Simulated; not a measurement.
# Generalised stacking fault on (111) (shuffle set) of a GaAs-GaSb solid solution (48 atoms): cost and accuracy of settings, part 2 of 2

Aim: see how far forces, energy and pressure of generalised stacking fault on (111) (shuffle set) of a GaAs-GaSb solid solution (48 atoms) move when the settings change, and what each change costs. A setting counts as converged where the r.m.s. difference of forces stays under 1 % of the r.m.s. force.

Kohn-Sham DFT, PBE, PAW (set soft_2), plane waves.

The cell: 24 Ga, 10 Sb and 14 As. The host structure and its lattice constant were typed by rule, without a check against the phase diagram. The levels lack spin–orbit coupling.

So far. Step 8 (Cutoff 250 eV): Forces differ from the reference by 20 meV/Å r.m.s., 3.9 % of their size, over a tolerance of 1 %; the energy by +1061 meV/atom and the pressure by -0.53 GPa. The setting is coarser than the default on purpose. Step 9 (A changed input): The fault in the input: no occupation method (scf.occupations.method removed and scf.occupations.width removed). The fix is to set scf.occupations.method back to "gaussian" and set scf.occupations.width back to 0.05.

## 11. What the reference run shows (continued)

Electrostatic potential energy in the cb plane at fractional x = 0.226, with atoms of Ga and As and Sb within 0.2 Å of it. With pseudopotentials it is smooth inside the atoms' cores, unlike the true potential.

Ten even steps from '0' (-15 eV) to '9' (12 eV), each cell a mean:
```
43468999999999999998643578864357899998889999
36337999999999999997200048734634899999999999
89836999999999999986000027539972799999999999
79726999999999999986100027538962799999999999
34348999999999999997410158733435899999999999
54579999999988999998755689875468999999998899
98899999998766789875568899998899999999876678
99999999987310368733336899999999999998620147
99999999985000047439944899999999999998300015
99999999984000037459953899999999999997300005
99999999986100158626625899999999999998500026
99999999998533588853358999999999999998743368
99877899987677899988889999999877789886556789
97422588733358999999999999998632368741014799
85000167448726999999999999997300026510001689
83000047369935899999999999996100015400000489
84000057348726899999999999997200026500000589
87311478632248999999999999998621257730003799
87767899876789999999888899998776789875457899
```
Columns run along c (16.0 Å, from fractional 0.21 to 1.00 of the cell; values clipped at the 3rd and 97th percentile), rows up along b (7.2 Å). Atoms in or near the plane, at fractional coordinates: Ga at (0.94, 0.50), As at (0.23, 0.83), Ga at (0.27, 0.16), As at (0.40, 0.17), Ga at (0.44, 0.50), As at (0.56, 0.50), Ga at (0.60, 0.84), As at (0.73, 0.83), Ga at (0.77, 0.17), Sb at (0.90, 0.16).

Mean Löwdin charges: As -0.03, Ga -0.10, Sb +0.39 e. Charges this small depend on the projection, at times even in sign. The charge on Ga changes by -0.099 e for each Sb neighbour that takes the place of another kind, on average. Just under the Fermi level the largest share is As p (44 % of the projected weight), just over it Ga s (36 % of the projected weight).

## 12. Structure statistics

Bonds and neighbours are counted at the geometry of the runs.

Density 5.46 g/cm³, 24.96 Å³ an atom.

g(r), total and by pair (bins of 0.2 Å):

```
r (Å)  total  Ga-Ga  Ga-As  Ga-Sb  As-As  As-Sb  Sb-Sb
 2.50   6.20   0.00  12.45  12.40   0.00   0.00   0.00
 2.70   0.00   0.00   0.00   0.00   0.00   0.00   0.00
 2.90   0.00   0.00   0.00   0.00   0.00   0.00   0.00
 3.10   0.00   0.00   0.00   0.00   0.00   0.00   0.00
 3.30   0.00   0.00   0.00   0.00   0.00   0.00   0.00
 3.50   0.00   0.00   0.00   0.00   0.00   0.00   0.00
 3.70   0.00   0.00   0.00   0.00   0.00   0.00   0.00
 3.90   0.21   0.42   0.00   0.00   0.00   0.65   0.60
 4.10   6.60  13.20   0.00   0.00  13.45  13.60  11.75
 4.30   0.18   0.35   0.00   0.00   0.26   0.18   1.02
 4.50   0.08   0.00   0.14   0.19   0.00   0.00   0.00
 4.70   0.22   0.00   0.32   0.63   0.00   0.00   0.00
 4.90   4.62   0.00   9.47   8.89   0.00   0.00   0.00
 5.10   0.16   0.00   0.22   0.47   0.00   0.00   0.00
 5.30   0.00   0.00   0.00   0.00   0.00   0.00   0.00
 5.50   0.03   0.00   0.00   0.00   0.16   0.11   0.00
 5.70   0.08   0.21   0.00   0.00   0.00   0.00   0.60
 5.90   1.55   3.10   0.00   0.00   2.99   3.60   1.95
 6.10   0.13   0.18   0.04   0.16   0.13   0.09   0.52
 6.30   2.76   0.00   5.57   5.50   0.00   0.00   0.00
 6.50   0.11   0.00   0.24   0.19   0.00   0.00   0.00
 6.70   0.02   0.00   0.03   0.05   0.00   0.00   0.00
 6.90   0.14   0.28   0.00   0.00   0.21   0.14   0.80
 7.10   4.18   8.35   0.00   0.00   8.85   8.31   7.59
 7.30   0.38   0.53   0.16   0.33   0.46   0.38   1.08
 7.50   1.69   0.12   3.39   3.05   0.00   0.18   0.17
 7.70   0.93   0.00   1.82   1.91   0.00   0.00   0.00
 7.90   0.09   0.00   0.14   0.22   0.00   0.00   0.00
```

Bonds by pair of elements; cutoffs follow the first minimum of g(r), held within bounds set by covalent radii, and pairs that aren't listed don't count as bonded:

```
pair A-B  cutoff (Å)  bonds  mean length (Å)  spread (Å)  shortest (Å)  B about A  A about B
   Ga-As        2.98     56             2.53       0.014          2.50       2.33          4
   Ga-Sb        3.05     40             2.53       0.015          2.50       1.67          4
```

How many atoms have how many bonded neighbours:

```
element  mean   4
     As     4  14
     Ga     4  24
     Sb     4  10
```

Bond angles (no mean is given where the spread exceeds 20°):

```
   angle  count  mean (°)  spread (°)
Ga-As-Ga     84       110         1.5
As-Ga-Sb     72       109         1.6
Ga-Sb-Ga     60       110         1.7
As-Ga-As     48       110           1
Sb-Ga-Sb     24       110         2.2
```

Rings of the network by King's shortest-path rule, up to 12 atoms, one path for each pair of neighbours; H, halogens, alkali and alkaline-earth atoms are left out, and the last column divides by all other atoms, bonded or not:

```
ring size (atoms)  rings  per network atom
                6     94              1.96
```

With the cutoffs above, all As atoms have 4, all Ga atoms have 4 and all Sb atoms have 4 bonded neighbours. The Ga-As-Ga angle averages 110° with a spread of 1.5°. All rings counted have 6 atoms.

Local excerpt of 10 atoms (numbers count through the whole input) about Ga23, which bears the longest force; x, y, z are measured from there.

```
atom      x      y      z  distance (Å)  bonds  Löwdin charge (e)     Fx     Fy  Fz (eV/Å)
Ga23   0.00   0.00   0.00          0.00      4              -0.13   1.28   0.43       0.83
 Sb2  -2.06   1.18  -0.84          2.52      4               0.39  -0.11   0.10      -0.39
As24   0.01  -0.01   2.53          2.53      4              -0.03   0.01   0.10      -0.15
Sb22   0.01  -2.39  -0.85          2.54      4               0.38  -0.03  -0.11       0.09
 As6   2.08   1.18  -0.87          2.55      4              -0.03  -0.35  -0.03       0.11
 Ga5   1.74   1.18  -3.38          3.98      4              -0.13  -0.86   0.46       0.73
 Ga3  -2.06   3.55  -0.01          4.10      4              -0.13  -0.84   0.79       0.95
Ga15  -2.04  -1.19   3.36          4.11      4              -0.03  -0.11  -0.07      -1.11
 Ga7   2.08   3.54   0.00          4.11      4              -0.03   1.00  -0.40       0.26
Ga11  -4.11  -0.01  -0.02          4.11      4              -0.03  -1.09  -0.74       0.58
```

The column of bonds counts only the pairs Ga-As within 2.98 Å, Ga-Sb within 3.05 Å; other neighbours, such as metal atoms beside each other in a compound, aren't counted, and periodic images can show an atom twice.

## 13. Results

| Quantity | Value |
| --- | --- |
| free energy per atom | -4658.9890 eV/atom |
| density | 5.46 g/cm³ |
| pressure | 3.512 GPa |
| r.m.s. force component | 0.5003 eV/Å |
| wall time of the 7 DFT runs | 9.4 min |

**Reading.** No finished run tests a higher cutoff or a denser k-mesh on its own, so convergence there is open, and in a cell without a clear gap sampling can be the largest error. Of the numerical variants, support functions high (0.017 %) and support functions low (0.12 %) stay within 1 % of the reference; cutoff 250 eV (3.9 %) lies over 1 %. Among the changes of functional, dispersion, potentials or spin set against this reference, functional LDA moves the forces most, by 38 meV/Å r.m.s. (7.6 %). At 48 atoms the fastest of the runs at a preset level, support functions low, takes roughly 2.2 times the time of plane waves (whose run also made extra analyses, so the like-for-like ratio is larger), in 11 SCF cycles against 8. Differences between support functions and plane waves include what basis error the plane-wave run still has.

Counting bands leaves a spacing of only 0.12 eV (on the run's k-points), which the smearing bridges: 2 levels are partly filled by over 2 %, so a gap, if any, is small at this level. With the cutoffs above, all As atoms have 4, all Ga atoms have 4 and all Sb atoms have 4 bonded neighbours.

What to keep in mind: The geometry was built by rule, was displaced at random and isn't relaxed at this level: its force components are 0.50 eV/Å r.m.s. The pressure of 3.5 GPa belongs to a cell and atoms that aren't relaxed at this level.

Measured cost of this study's runs, whether or not they are used above (Ga12Sb5As7, 48 atoms, k-mesh 2×2×1), all on 4 threads of Intel Xeon 6975P-C (Granite Rapids), shared host:

| run | level | cutoff | wall time |
| --- | --- | --- | --- |
| SCF and DOS | PBE | 420 eV | 38 s |
| SCF and DOS | PBE+D3(BJ) | 420 eV | 35 s |
| SCF | PBE, high-accuracy support functions | 420 eV | 5.3 min |
| SCF and DOS | BLYP | 420 eV | 35 s |
| SCF and DOS | LDA | 420 eV | 36 s |
| SCF | PBE, low-accuracy support functions | 420 eV | 83 s |
| SCF and DOS (altered settings) | PBE | 250 eV | 18 s |

[Logs are printed without paths, hosts, clocks, repeated set-up lines and the standing remarks that a program may print on its own settings, such as how far it seeks lower states.]

[Hosts, paths, dates, database ids (printed as entryN), source tags and the programs' standing remarks are cut or masked in the printed files.]
